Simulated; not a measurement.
**MgSnO3 (model cell, started as cubic perovskite with Sn in the octahedra): a soft mode frozen in**

Which phase does MgSnO3 (model cell, started as cubic perovskite with Sn in the octahedra) fall into along its unstable mode, and how much energy does it gain?

Program: an electronic-structure code. Level of theory: DFT PBEsol, scalar-relativistic, plane waves, PAW; PAW set soft_1. Results are calculated unless marked as measured.

The structure was built from a prototype and need not be the compound's stable phase.

## (1) Starting point

The structure is cubic, space group Pm-3m (No. 221). The conventional cell has a = 3.986 Å, b = 3.986 Å, c = 3.986 Å, α = 90.00°, β = 90.00°, γ = 90.00°. Nearest to Mg lie 12 O at 2.82 Å. Sn has 6 O at 1.99 Å nearest. Nearest to O lie 2 Sn at 1.99 Å. Farther neighbours and most contacts between anions are not listed.

## (2) Phonons on a q mesh

The cell comes from relaxations at this level that are not shown. Stability and thermal properties need the whole zone. Linear response on a 2×2×2 q mesh gives force constants as far as a supercell of that size would, and the tensors from the zone-centre run are typed in so that the long-range dipole term is interpolated apart.

Contents of input.yaml:

```yaml
crystal:
  lattice:
    - [3.9858775945, 0.0, 0.0]
    - [0.0, 3.9858775945, 0.0]
    - [0.0, 0.0, 3.9858775945]
  atoms:
    - { symbol: Mg, position: [0.0, 0.0, 0.0] }
    - { symbol: Sn, position: [0.5, 0.5, 0.5] }
    - { symbol: O, position: [0.5, 0.5, 0.0] }
    - { symbol: O, position: [0.5, 0.0, 0.5] }
    - { symbol: O, position: [0.0, 0.5, 0.5] }
kpoints:
  mp_grid: { grid: [12, 12, 12] }
hamiltonian:
  xc: pbesol
  pseudopotentials: { kind: paw, paw: { folder: soft_1 }, xc_functional: pbe }
scf:
  occupations: { method: fixed }
output:
  eigenvalues: true
phonons:
  method: dfpt
  qmesh: [2, 2, 2]
  temperatures: { t_max: 1000, t_step: 50 }
  qpath:
    path:
      - [[0.0, 0.0, 0.0], [0.0, 0.5, 0.0], [0.5, 0.5, 0.0], [0.0, 0.0, 0.0], [0.5, 0.5, 0.5], [0.0, 0.5, 0.0]]
      - [[0.5, 0.5, 0.5], [0.5, 0.5, 0.0]]
    npoints: 10
  non_analytic_term:
    high_frequency_dielectric_tensor: [[4.2923, 0.0, 0.0], [0.0, 4.2923, 0.0], [0.0, 0.0, 4.2923]]
    born_effective_charges:
      - { species: Mg, tensor: [[2.6599, 0.0, 0.0], [0.0, 2.6599, 0.0], [0.0, 0.0, 2.6599]] }
      - { species: Sn, tensor: [[3.9691, 0.0, 0.0], [0.0, 3.9691, 0.0], [0.0, 0.0, 3.9691]] }
      - { species: O, tensor: [[-1.7405, 0.0, 0.0], [0.0, -1.7405, 0.0], [0.0, 0.0, -3.1479]] }
      - { species: O, tensor: [[-1.7405, 0.0, 0.0], [0.0, -3.1479, 0.0], [0.0, 0.0, -1.7405]] }
      - { species: O, tensor: [[-3.1479, 0.0, 0.0], [0.0, -1.7405, 0.0], [0.0, 0.0, -1.7405]] }
    source: "zone-centre run at this cell"
```

Command:

```sh
dft run input.yaml --threads 8 --pin off --max-ram 16384MiB --backend cpu --events-out ev --progress --plain --runs-dir out
```

Numbers of over 12 decimals in the logs are rounded to 6 here.

Log:

```text
Engine: dft, aarch64-unknown-linux-gnu
Pseudopotentials: kind: paw
Pseudopotential: Mg, paw, valence charge 10, recommended cutoff 420 eV (normal), soft_1/Mg.paw
Pseudopotential: Sn, paw, valence charge 14, recommended cutoff 420 eV (normal), soft_1/Sn.paw
Pseudopotential: O, paw, valence charge 6, recommended cutoff 420 eV (normal), soft_1/O.paw
Functional definition: PBEsol
  exchange = pbesol_x
  correlation = pbesol_c
Crystal: 5 atoms, lattice volume = 63.325 Å³
Basis set: ecut = 420 eV, 1237 PW (Γ), exchange–correlation on 54×54×54 points (8 copies of the dense FFT grid, shifted against one another)
Bands: 26, of which v1, the nominal top of the filled ones, is band 21 counted from 1 (20 counted from 0)
Symmetry: 48 space group operations
k-points: 84 of 1728
Non-local potential: Mg, projectors of the file, l = 0: 3, l = 1: 2, l = 2: 1
Non-local potential: Sn, projectors of the file, l = 0: 2, l = 1: 2, l = 2: 2, l = 3: 1
Non-local potential: O, projectors of the file, l = 0: 2, l = 1: 2, l = 2: 1
PAW form: soft (Blöchl's): semilocal exchange-correlation on the pseudo side does not see the compensation charge
PAW frozen core: Mg, regenerated for the run's functional, and the local potential with it (the file was generated under x = pbe(κ = 0.804, μ = 0.219515), c = pbe(β = 0.066725))
PAW frozen core: Sn, regenerated for the run's functional, and the local potential with it (the file was generated under x = pbe(κ = 0.804, μ = 0.219515), c = pbe(β = 0.066725))
PAW frozen core: O, regenerated for the run's functional, and the local potential with it (the file was generated under x = pbe(κ = 0.804, μ = 0.219515), c = pbe(β = 0.066725))
PAW one-centre angular grid: Mg, 110 points (default); XC on 64 Gauss nodes
PAW one-centre angular grid: Sn, 590 points (default); XC on 64 Gauss nodes
PAW one-centre angular grid: O, 110 points (default); XC on 64 Gauss nodes
Initial density: superposition of atomic densities (chi_scale 0.1, normalization cell, long waves kept (reshape's long-wave potential 0.02 eV rms))
Initial wavefunctions: pseudopotential atomic-orbital guess
Functional: x = pbesol(κ = 0.804, μ = 0.123457), c = pbesol(β = 0.046)
SCF iter   1: F=—  HF=-9544.735854 eV  |F-HF|=—  |Δ(HF+E_count)|=         —  Δρ=6.62e-2  dr2=2.04e0  ethr=3.10e-3  ⟨swp⟩=4.4  Hψ=9447  notcnv=0  defer=238
preconditioner: auto → Resta (q_TF=auto, 2.548 Å⁻¹)  ε∞=3.4  [insulator: Δε(μ)=1.338 eV  Ē_g=17.431 eV  n_scr=18 (ndim 8)  ℏωp=27.2 eV  f_vac=0.000  ε∞_Penn≈3.4]
SCF iter   2: F=—  HF=-9544.437803 eV  |F-HF|=—  |Δ(HF+E_count)|=   2.98e-1  Δρ=3.40e-2  dr2=3.93e-1  ethr=3.10e-3  ⟨swp⟩=3.0  Hψ=4724  notcnv=0  defer=234
SCF iter   3: F=—  HF=-9544.444301 eV  |F-HF|=—  |Δ(HF+E_count)|=   6.50e-3  Δρ=1.05e-2  dr2=7.51e-2  ethr=9.35e-4  ⟨swp⟩=2.3  Hψ=3803  notcnv=0  defer=243
SCF iter   4: F=—  HF=-9544.443783 eV  |F-HF|=—  |Δ(HF+E_count)|=   5.18e-4  Δρ=2.11e-3  dr2=2.34e-3  ethr=1.79e-4  ⟨swp⟩=2.0  Hψ=2988  notcnv=0  defer=244
SCF iter   5: F=—  HF=-9544.445056 eV  |F-HF|=—  |Δ(HF+E_count)|=   1.27e-3  Δρ=6.33e-4  dr2=3.32e-4  ethr=5.56e-6  ⟨swp⟩=2.4  Hψ=3244  notcnv=0  defer=244
SCF iter   6: F=—  HF=-9544.445061 eV  |F-HF|=—  |Δ(HF+E_count)|=   5.67e-6  Δρ=1.19e-4  dr2=6.25e-6  ethr=7.91e-7  ⟨swp⟩=2.0  Hψ=3061  notcnv=0  defer=244
SCF iter   7: F=—  HF=-9544.445064 eV  |F-HF|=—  |Δ(HF+E_count)|=   2.58e-6  Δρ=2.08e-5  dr2=2.22e-7  ethr=1.49e-8  ⟨swp⟩=2.3  Hψ=3364  notcnv=0  defer=85
SCF iter   8: F=—  HF=-9544.445063 eV  |F-HF|=—  |Δ(HF+E_count)|=   5.22e-7  Δρ=2.70e-6  dr2=3.28e-9  ethr=5.28e-10  ⟨swp⟩=2.2  Hψ=3857  notcnv=0  defer=85
SCF iter   9: F=—  HF=-9544.445063 eV  |F-HF|=—  |Δ(HF+E_count)|=  9.28e-10  Δρ=7.89e-7  dr2=3.73e-10  ethr=7.81e-12  ⟨swp⟩=2.0  Hψ=3724  notcnv=0  defer=85
SCF iter  10: F=—  HF=-9544.445063 eV  |F-HF|=—  |Δ(HF+E_count)|=  8.55e-11  Δρ=2.00e-7  dr2=2.40e-11  ethr=1.00e-12  ⟨swp⟩=2.0  Hψ=3614  notcnv=0  defer=85
SCF iter  11: F=-9544.445063 eV  HF=-9544.445063 eV  |F-HF|=0.00e0  |Δ(HF+E_count)|=  9.09e-12  Δρ=4.23e-8  dr2=7.53e-13  ethr=1.00e-12  ⟨swp⟩=12.3  Hψ=12540  notcnv=0
SCF 1 converged in 11 iterations: F = -9544.445063 eV  dr2 = 7.53e-13
  greatest PAW one-centre occupation: 1.000 electrons in one spin orbital (limit 2), on the Mg atom at site 0 (counted from 0), in its partial waves of l = 0
NSCF: frozen V_eff on 84 k-points
NSCF: frozen V_eff on 343 k-points
DFPT response loops at q = (0, 0, 0) (fractional): preconditioner auto → Resta (q_TF=auto, 2.548 Å⁻¹)  ε∞=7.9 (no band partly filled); β = 1.00, the filter's whole step (`scf.mixing.beta` (0.50) is not read by the response loops at its default; to damp them type it under 1.00, their step now; it binds the ground state too); Broyden in place of MSR1
NSCF: frozen V_eff on 686 k-points
DFPT response loops at q = (0, 0, -0.5) (fractional): mixed as the last ones told, above
NSCF: frozen V_eff on 686 k-points
DFPT response loops at q = (0, -0.5, -0.5) (fractional): mixed as the last ones told, above
NSCF: frozen V_eff on 686 k-points
DFPT response loops at q = (-0.5, -0.5, -0.5) (fractional): mixed as the last ones told, above
SCF converged after 11 iterations
Free energy (F): -9544.445063 eV
Harris-Foulkes:  -9544.445063 eV  (|F-HF|=0.00e0)
Internal energy: -9544.445063 eV  (E = F + TS)
E sigma→0 (E₀):  -9544.445063 eV
Fermi energy:    7.770896 eV
--- Per-component energies (eV) ---
  E_band       = -427.224257
  E_kinetic    = 747.495413
  E_local      = -3613.334387  (includes V_loc(G=0)·N_el)
  E_nonlocal   = 502.095595
  E_hartree    = 1414.811600
  E_xc         = -362.253769
  E_vxc        = -386.009636  (∫ρ·V_xc dr)
  E_paw        = -5064.152236  (= ΣΔE_a)
  E_vpaw       = -507.096881  (= ΣTr[D̂ρ^β])
  E_aug_tail   = 0.002413  (compensation charges beyond the density's cutoff)
  E_ewald      = -3169.559258
  E_core_change = 0.449566  (= ΣΔE_core)
  E_smearing   = -0.000000  (= −TS)
  E_closure    = -0.000000  (closes the sum)
  Σ components = -9544.445063   (vs F -9544.445063, Δ=0.00e0)
--- Band table (eV; the first three rows and the last of 84) ---
  k-point 0: bands = [... 17 lower, 6.5373, 6.6502, 6.6502, 6.6502, 8.7445, 10.3816, 16.7264, 16.7264, ... 1 higher]
  k-point 1: bands = [... 17 lower, 6.5257, 6.6158, 6.6370, 6.6370, 9.0060, 10.5674, 16.4230, 16.8410, ... 1 higher]
  k-point 2: bands = [... 17 lower, 6.4734, 6.5247, 6.6201, 6.6201, 9.5782, 11.1054, 15.8278, 17.1628, ... 1 higher]
  k-point 83: bands = [... 17 lower, 7.1930, 7.7709, 7.7709, 7.7709, 10.4172, 15.2963, 15.2963, 15.2963, ... 1 higher]
--- Phonons (Γ-DFPT): 4 representative perturbations + reference (Σ response iterations 15) ---
  ASR residual: 5.868e-5 → 0.000e0 eV/Å²; symmetrization residual: 4.224e-6 eV/Å²
  ASR residual per site (eV/Å²): 5.87e-5 1.18e-5 3.83e-5 3.83e-5 3.83e-5
  Γ frequencies (cm⁻¹): -249.28 -249.28 -249.28 -189.03 -189.03 -189.03 0.00 0.00 0.00 230.33 230.33 230.33 777.94 777.94 777.94
--- Phonons (arbitrary-q DFPT): 4 irreducible q on the 2×2×2 mesh ---
  q = [0.0000, 0.0000, 0.0000] (star 1, of the zone-centre solve; hermiticity 2.62e-7, symmetrization 1.90e-12): -249.28 -249.28 -249.28 -189.03 -189.03 -189.03 -0.00 -0.00 0.00 230.33 230.33 230.33 777.94 777.94 777.94
  q = [0.0000, 0.0000, -0.5000] (star 3, 9 solved perturbations in 2646 linear systems a pass and spin channel, the states on 343 of 1728 k-point pairs; hermiticity 2.09e-7, symmetrization 3.28e-13): -227.13 -227.13 -151.25 -151.25 -149.15 155.74 155.74 167.82 167.82 186.59 209.15 359.55 779.16 779.16 834.16
  q = [0.0000, -0.5000, -0.5000] (star 3, 9 solved perturbations in 2646 linear systems a pass and spin channel, the states on 343 of 1728 k-point pairs; hermiticity 4.09e-7, symmetrization 1.34e-13): -322.92 -242.74 -242.74 -144.83 -57.71 -57.71 148.08 202.77 202.77 316.86 362.50 362.50 651.57 781.61 864.82
  q = [-0.5000, -0.5000, -0.5000] (star 1, 4 solved perturbations in 931 linear systems a pass and spin channel, the states on 343 of 1728 k-point pairs; hermiticity 3.92e-8, symmetrization 2.06e-13): -325.45 -325.45 -325.45 -223.06 -223.06 -223.06 295.84 295.84 295.84 349.07 349.07 349.07 649.71 649.71 891.20
  sum rule: each row above includes the acoustic sum rule's correction from the zone centre's row sums; it moved no ω² by more than (0.81 cm⁻¹)²
  mesh force constants: q→R imaginary residual 6.34e-18; ASR residual 5.868e-5 → 0.000e0 eV/Å²; symmetrization residual 4.974e-14 eV/Å²
  interpolated dispersion: 63 rows × 15 modes
  density of states and harmonic sums: on the 16×16×16 q-mesh, interpolated from the force constants of a 2×2×2 supercell (with the dipole–dipole term of supplied tensors)
  largest difference from the sums on the solved wave vectors: F 9.11e-2 eV, S 1.38e-4 and C_V 4.61e-5 eV/K
  zero-point energy: 0.239637 eV/cell   skipped modes (ω ≤ 0): 904, of them read as no rigid motion or as one in doubt: 901 (5.459e0 modes/cell left out, lowest -325.45 cm⁻¹)   left out of the sums: 3.64e-1 of the cell's modes: C_V's classical limit lies that fraction below 3 k_B per atom; for a crystal, a wire or a layer, F and S can be off by more, and a phonons.interpolated_qmesh denser along its periods is the remedy for the sampling
```

Wall time 3.7 min (8 threads of Arm Neoverse V2, shared host); peak memory 1.6 GiB.

In the SCF lines HF is the Harris–Foulkes energy and dr2 the Hartree energy of the density residual, in eV; the loop may stop once dr2 is under the threshold and the program's other checks hold. Hψ counts applications of the Hamiltonian.

This step gave:

```yaml
gap_on_the_k_mesh: 0.9736 eV
volume_per_atom: 12.66 Å³
sum_rule_residual_before_enforcement: 5.87e-5 eV/Å²
lowest_frequency_on_the_path: -325.5 cm⁻¹
point_group: m-3m
highest_frequency_on_the_path_or_at_a_solved_wavevector: 891.3 cm⁻¹
highest_optical_mode_at_the_zone_centre_no_lo_to_term: 777.9 cm⁻¹
lowest_optical_zone_centre_mode: -249.3 cm⁻¹
lowest_mode_on_the_q_mesh_acoustic_modes_at_gamma_apart: -325.4 cm⁻¹
```

Frequencies (cm⁻¹) solved at each irreducible wavevector; negative means imaginary. Frequencies by wavevector, by row:

| q in reciprocal lattice units | star | mode 1 | mode 2 | mode 3 | mode 4 | mode 13 | mode 14 | mode 15 |
| --- | --- | --- | --- | --- | --- | --- | --- | --- |
| 0 0 0 | 1 | -249.3 | -249.3 | -249.3 | -189 | 777.9 | 777.9 | 777.9 |
| 0 0 -0.5 | 3 | -227.1 | -227.1 | -151.2 | -151.2 | 779.2 | 779.2 | 834.2 |
| 0 -0.5 -0.5 | 3 | -322.9 | -242.7 | -242.7 | -144.8 | 651.6 | 781.6 | 864.8 |
| -0.5 -0.5 -0.5 | 1 | -325.4 | -325.4 | -325.4 | -223.1 | 649.7 | 649.7 | 891.2 |

Interpolated from a 2×2×2 q mesh, rough between the solved points, with the LO-TO term (at Γ the limit along the path; where Γ stands inside the path, tables give the limit on arrival). The phonon branches at the labelled points (cm⁻¹):

| point | branch 1 | branch 2 | branch 3 | branch 4 | branch 12 | branch 13 | branch 14 | branch 15 |
| --- | --- | --- | --- | --- | --- | --- | --- | --- |
| Γ | -249 | -249 | -189 | -189 | 316 | 778 | 778 | 858 |
| halfway | -239 | -239 | -170 | -167 | 333 | 778 | 778 | 847 |
| X | -227 | -227 | -151 | -151 | 360 | 779 | 779 | 834 |
| halfway | -279 | -222 | -204 | -202 | 369 | 704 | 780 | 863 |
| M | -323 | -243 | -243 | -145 | 362 | 652 | 782 | 865 |
| halfway | -261 | -223 | -220 | -174 | 345 | 729 | 780 | 867 |
| Γ | -249 | -249 | -189 | -189 | 316 | 778 | 778 | 858 |
| halfway | -251 | -251 | -248 | -185 | 358 | 727 | 727 | 884 |
| R | -326 | -326 | -326 | -223 | 349 | 650 | 650 | 891 |
| halfway | -275 | -274 | -228 | -218 | 371 | 690 | 725 | 884 |
| X | -227 | -227 | -151 | -151 | 360 | 779 | 779 | 834 |
| jump to R | -326 | -326 | -326 | -223 | 349 | 650 | 650 | 891 |
| halfway | -324 | -272 | -272 | -208 | 359 | 651 | 709 | 887 |
| M | -323 | -243 | -243 | -145 | 362 | 652 | 782 | 865 |

Symmetry leaves 4 wavevectors to solve. The lowest mode among them, the acoustic zeros apart, lies at q = (-0.5, -0.5, -0.5) and is imaginary, 325.4i cm⁻¹, so the energy falls along it.

## (3) The mode frozen in, largest atomic shift 0 Å

The mode followed lies at q = (-0.5, -0.5, -0.5) with frequency 325.5i cm⁻¹ and is 3-fold degenerate, the softest among the wavevectors solved. At small amplitude the distorted cell has space group no. 74 by a symmetry search on the positions. The undistorted cell that holds it gives the zero of energy on the same k mesh.

System of this step: MgSnO3 (model cell, started as cubic perovskite with Sn in the octahedra). The structure is cubic, space group Pm-3m (No. 221). The conventional cell has a = 3.986 Å, b = 3.986 Å, c = 3.986 Å, α = 90.00°, β = 90.00°, γ = 90.00°. Mg has 12 O at 2.82 Å nearest. Sn has 6 O at 1.99 Å nearest. Nearest to O lie 2 Sn at 1.99 Å. Farther neighbours and most contacts between anions are not listed.

Contents of input.yaml:

```yaml
crystal:
  lattice:
    - [3.9858775945, 3.9858775945, 0.0]
    - [3.9858775945, 0.0, 3.9858775945]
    - [3.9858775945, 0.0, -3.9858775945]
  atoms:
    - { symbol: Mg, position: [0.0, 0.0, 0.0] }
    - { symbol: Mg, position: [0.0, 0.5, 0.5] }
    - { symbol: Sn, position: [0.5, 0.25, 0.75] }
    - { symbol: Sn, position: [0.5, 0.75, 0.25] }
    - { symbol: O, position: [0.5, 0.0, 0.0] }
    - { symbol: O, position: [0.5, 0.5, 0.5] }
    - { symbol: O, position: [0.0, 0.5, 0.0] }
    - { symbol: O, position: [0.0, 0.0, 0.5] }
    - { symbol: O, position: [0.5, 0.0, 0.5] }
    - { symbol: O, position: [0.5, 0.5, 0.0] }
kpoints:
  mp_grid: { grid: [6, 6, 6] }
hamiltonian:
  xc: pbesol
  pseudopotentials: { kind: paw, paw: { folder: soft_1 }, xc_functional: pbe }
scf:
  occupations: { method: gaussian, width: 0.02 }
output:
  forces: true
  stress: true
  eigenvalues: true
```

Log:

```text
[...]
Crystal: 10 atoms, lattice volume = 126.649 Å³
Basis set: ecut = 420 eV, 2445 PW (Γ), exchange–correlation on 80×80×80 points (8 copies of the dense FFT grid, shifted against one another)
Bands: 52, of which v1, the nominal top of the filled ones, is band 42 counted from 1 (41 counted from 0)
Symmetry: 96 space group operations
[...]
k-points: 16 of 216
[...]
k-point 0: bands = [... 38 lower, 7.1931, 7.7709, 7.7709, 7.7709, 8.7446, 10.3817, 10.4172, 15.2963, ... 3 higher]
  k-point 1: bands = [... 38 lower, 6.8480, 7.6178, 7.6178, 7.6862, 9.4042, 10.7393, 10.9091, 14.8340, ... 3 higher]
  k-point 2: bands = [... 38 lower, 6.9062, 7.3613, 7.3613, 7.4642, 10.5546, 11.4643, 12.1527, 13.9876, ... 3 higher]
  k-point 15: bands = [... 38 lower, 6.5603, 6.8289, 6.8806, 7.4949, 12.2127, 12.4038, 13.2856, 14.2021, ... 3 higher]
[key lines of the parts left out:]
SCF converged after 7 iterations
Free energy (F): -19088.890351 eV
Fermi energy:    8.257935 eV
P = ⅓ Tr σ = -0.0007 GPa (-0.007 kbar)
```

Elapsed: 1.3 s, on 8 threads; peak memory 0.6 GiB.

This step gave:

| Property | Result |
| --- | --- |
| pressure | -6.86e-4 GPa |
| gap on the k-mesh | 0.9737 eV |
| energy from the undistorted cell | 0 meV/atom |

At this level the gap is 0.97 eV on the k-mesh of the self-consistent run, which can miss the band edges.

## (4) The mode frozen in, largest atomic shift 0.6 Å

The atoms are moved along the unstable eigenvector, the largest shift by 0.6 Å, with the cell fixed.

input.yaml, the sections that differ from step 3:

```yaml
crystal:
  lattice:
    - [3.9858775945, 3.9858775945, 0.0]
    - [3.9858775945, 0.0, 3.9858775945]
    - [3.9858775945, 0.0, -3.9858775945]
  atoms:
    - { symbol: Mg, position: [0.0, 0.0, 0.0] }
    - { symbol: Mg, position: [0.0, 0.5, 0.5] }
    - { symbol: Sn, position: [0.5, 0.25, 0.75] }
    - { symbol: Sn, position: [0.5, 0.75, 0.25] }
    - { symbol: O, position: [0.3935581792, 0.1064418208, 0.1064418208] }
    - { symbol: O, position: [0.6064418208, 0.3935581792, 0.3935581792] }
    - { symbol: O, position: [0.0, 0.5532209104, -0.0532209104] }
    - { symbol: O, position: [0.0, -0.0532209104, 0.5532209104] }
    - { symbol: O, position: [0.5, -0.0532209104, 0.5532209104] }
    - { symbol: O, position: [0.5, 0.5532209104, -0.0532209104] }
# kpoints, hamiltonian, scf, output: as in step 3
```

Log:

```text
[...]
Crystal: 10 atoms, lattice volume = 126.649 Å³
Basis set: ecut = 420 eV, 2445 PW (Γ), exchange–correlation on 80×80×80 points (8 copies of the dense FFT grid, shifted against one another)
Bands: 52, of which v1, the nominal top of the filled ones, is band 42 counted from 1 (41 counted from 0)
Symmetry: 8 space group operations
[...]
k-points: 46 of 216
[...]
k-point 0: bands = [... 38 lower, 6.6795, 6.8156, 7.0123, 7.3483, 8.6601, 11.7130, 12.3325, 14.6339, ... 4 higher]
  k-point 1: bands = [... 38 lower, 6.6412, 6.7437, 7.0978, 7.2898, 9.3763, 11.6979, 12.5178, 14.4634, ... 4 higher]
  k-point 2: bands = [... 38 lower, 6.6608, 6.8344, 7.0720, 7.1241, 10.6779, 12.0353, 12.7284, 13.3450, ... 4 higher]
  k-point 45: bands = [... 38 lower, 6.5132, 6.5511, 6.7151, 6.9161, 12.7184, 12.9111, 13.2429, 13.5658, ... 4 higher]
[key lines of the parts left out:]
SCF converged after 8 iterations
Free energy (F): -19091.774038 eV
Fermi energy:    8.004209 eV
P = ⅓ Tr σ = -9.0202 GPa (-90.202 kbar)
```

Wall time 2.9 s (8 threads); peak memory 0.7 GiB; 21 s of CPU time.

This step gave:

```
pressure                         : -9.020 GPa
gap on the k-mesh                : 1.312 eV
energy from the undistorted cell : -288.4 meV/atom
```

The energy, extrapolated to zero smearing, is -288.37 meV/atom against the undistorted cell.

The run ends at a pressure of -9.02 GPa, with forces up to 1.3 eV/Å.

## (5) Energy along the mode, all amplitudes (two of the runs are shown above)

An imaginary frequency means negative curvature, so the energy should fall and then rise again as anharmonic terms take over.

This step gave:

```
depth at the lowest point sampled  : 288.4 meV/atom
largest atomic shift at that point : 0.6 Å
```

Table of energy from the parent by largest atomic shift:

| largest atomic shift (Å) | energy from the parent (meV/atom) |
| --- | --- |
| 0.000 | 0 |
| 0.040 | -1.99 |
| 0.080 | -7.90 |
| 0.140 | -23.7 |
| 0.220 | -56.2 |
| 0.320 | -111 |
| 0.450 | -194 |
| 0.600 | -288 |

Displacement at unit largest shift by atom:

| atom | x (Å) | y (Å) | z (Å) | size |
| --- | --- | --- | --- | --- |
| Mg1 | 0.000 | 0.000 | 0.000 | 0.000 |
| Mg2 | 0.000 | 0.000 | 0.000 | 0.000 |
| Sn3 | 0.000 | 0.000 | 0.000 | 0.000 |
| Sn4 | 0.000 | 0.000 | 0.000 | 0.000 |
| O5 | 0.707 | -0.707 | 0.000 | 1.000 |
| O6 | -0.707 | 0.707 | 0.000 | 1.000 |
| O7 | 0.000 | 0.000 | 0.707 | 0.707 |
| O8 | 0.000 | 0.000 | -0.707 | 0.707 |
| O9 | 0.000 | 0.000 | -0.707 | 0.707 |
| O10 | 0.000 | 0.000 | 0.707 | 0.707 |

The lowest of the steps tried is the last one, at 0.6 Å, 288 meV/atom below the parent; the bottom of the well need not coincide with a step.

(Continued in part 2 of 2.)

[Logs are printed without paths, hosts, clocks, repeated set-up lines and the standing remarks that a program may print on its own settings, such as how far it seeks lower states.]

[Hosts, paths, dates, database ids (printed as entryN), source tags and the programs' standing remarks are cut or masked in the printed files.]
